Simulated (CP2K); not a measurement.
Two runs for the C K edge of malonaldehyde enol. Run A: CP2K XAS_TDP, all-electron GAPW, PBEh(45%), aug-cc-pVDZ, TDA, no relativity. Run B differs in one setting.

First lines with a strength over 0.0015. A:

```csv
atom,energy (eV),states,"strength, one atom"
"C2 (bonded to C, O and H)",281.50,1,0.0602
,286.38,1,0.0038
,286.63,1,0.0117
,286.82,1,0.0099
,288.02,1,0.0036
C3 (bonded to 2 C and H),280.91,1,0.0251
,283.83,1,0.0283
,283.93,1,0.0048
,284.66,1,0.0073
,285.76,1,0.0046
"C4 (bonded to C, O and H)",282.23,1,0.0608
,285.55,1,0.0189
,286.94,1,0.0073
,287.80,1,0.0016
,288.04,1,0.0078
```

B:

| atom | energy (eV) | states | strength, one atom |
| --- | --- | --- | --- |
| C2 (bonded to C, O and H) | 281.81 | 1 | 0.0603 |
|  | 286.68 | 1 | 0.0037 |
|  | 286.93 | 1 | 0.0117 |
|  | 287.12 | 1 | 0.0100 |
|  | 288.31 | 1 | 0.0036 |
| C3 (bonded to 2 C and H) | 281.20 | 1 | 0.0253 |
|  | 284.12 | 1 | 0.0282 |
|  | 284.22 | 1 | 0.0048 |
|  | 284.94 | 1 | 0.0073 |
|  | 286.05 | 1 | 0.0046 |
| C4 (bonded to C, O and H) | 282.51 | 1 | 0.0608 |
|  | 285.84 | 1 | 0.0191 |
|  | 287.25 | 1 | 0.0072 |
|  | 288.10 | 1 | 0.0016 |
|  | 288.32 | 1 | 0.0075 |

Question: Which was it: the basis, GW2X switched on, scalar relativity switched on, the functional?

Scalar relativity switched on. Relativity shifts all lines of an element by nearly the same amount and keeps their strengths. Against PBEh(45%) in aug-cc-pVDZ, the leading lines move by +0.31 eV (C2, to 281.81), +0.29 eV (C3, to 281.20) and +0.28 eV (C4, to 282.51).

Run times and hardware (CP2K, core-level spectrum, PBEh(45%), all-electron, C3H4O2, 9 atoms, basis aug-cc-pVDZ): 2 runs, 58 s each, on 2 threads of Arm Neoverse V1, shared host.

[Banner, clock and machine lines of the logs are left out without a mark of their own.]

[Logs are printed without paths, hosts, clocks, repeated set-up lines and the standing remarks that a program may print on its own settings, such as how far it seeks lower states.]

[Hosts, paths, dates, database ids (printed as entryN), source tags and the programs' standing remarks are cut or masked in the printed files.]
